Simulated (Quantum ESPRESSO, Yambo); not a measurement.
PtSe2 (1T monolayer), treated twice.

The cell holds 3 atoms: 1 Pt and 2 Se. Cell: a = 3.749 Å, b = 3.749 Å, c = 15.000 Å, α = 90.0°, β = 90.0°, γ = 120.0°. Vacuum lies along c.

```
Pt Se
1.0
     3.74891    0.00000    0.00000
    -1.87446    3.24666    0.00000
     0.00000    0.00000   15.00000
Pt Se
1 2
Direct
  0.00000 0.00000 0.50000
  0.33333 0.66667 0.58713
  0.66667 0.33333 0.41287
```

The structure was relaxed with PBE. The runs that relaxed it are not among those shown. Spin-orbit coupling is left out unless a run names it.

The first (Yambo, G0W0 on PBE, norm-conserving files, 6×6×1 mesh, 145 bands, screening to 108.8 eV, Godby-Needs plasmon pole) moved the gap on the mesh from 1.67 eV to 2.77 eV.

Q: What gap does the second give (Yambo, G0W0 on PBE, norm-conserving files, 6×6×1 mesh, 275 bands, screening to 136.1 eV, Godby-Needs plasmon pole)?

2.80 eV, that is +0.02 eV from the first. More bands and a higher cutoff deepen the correlation part, unequally for the two edges.

In the G0W0 run levels were corrected at 2 k points alone, so a gap called «on the mesh» is the least over those, and an edge elsewhere would be missed.

A denser mesh or path gives a starting gap of 1.39 eV: the GW mesh misses a band edge, so its gaps are not the fundamental one.

Measured cost of this study's runs, whether or not they are used above (PBE, PtSe2, 3 atoms, cutoff 104 Ry), all on 8 MPI ranks of Arm Neoverse V2, shared host:

| program | run | k-mesh | bands | wall time |
| --- | --- | --- | --- | --- |
| Quantum ESPRESSO's pw.x | SCF | 9×9×1 | – | 27 s |
| Quantum ESPRESSO's pw.x | states at fixed density | 6×6×1 | 275 | 70 s |

Each time is that of one step. Some steps read the files of earlier runs, which need not all be listed here.

[Paths, hosts, dates, memory and timing lines, banners, echoed tables and standing remarks are left out of the program output.]

[Logs are printed without paths, hosts, clocks, repeated set-up lines and the standing remarks that a program may print on its own settings, such as how far it seeks lower states.]

[Runs of the session that timed out or met a known fault of the program may be left out.]

[Hosts, paths, dates, database ids (printed as entryN), source tags and the programs' standing remarks are cut or masked in the printed files.]

[This study's Quantum ESPRESSO runs used version 7.5.]
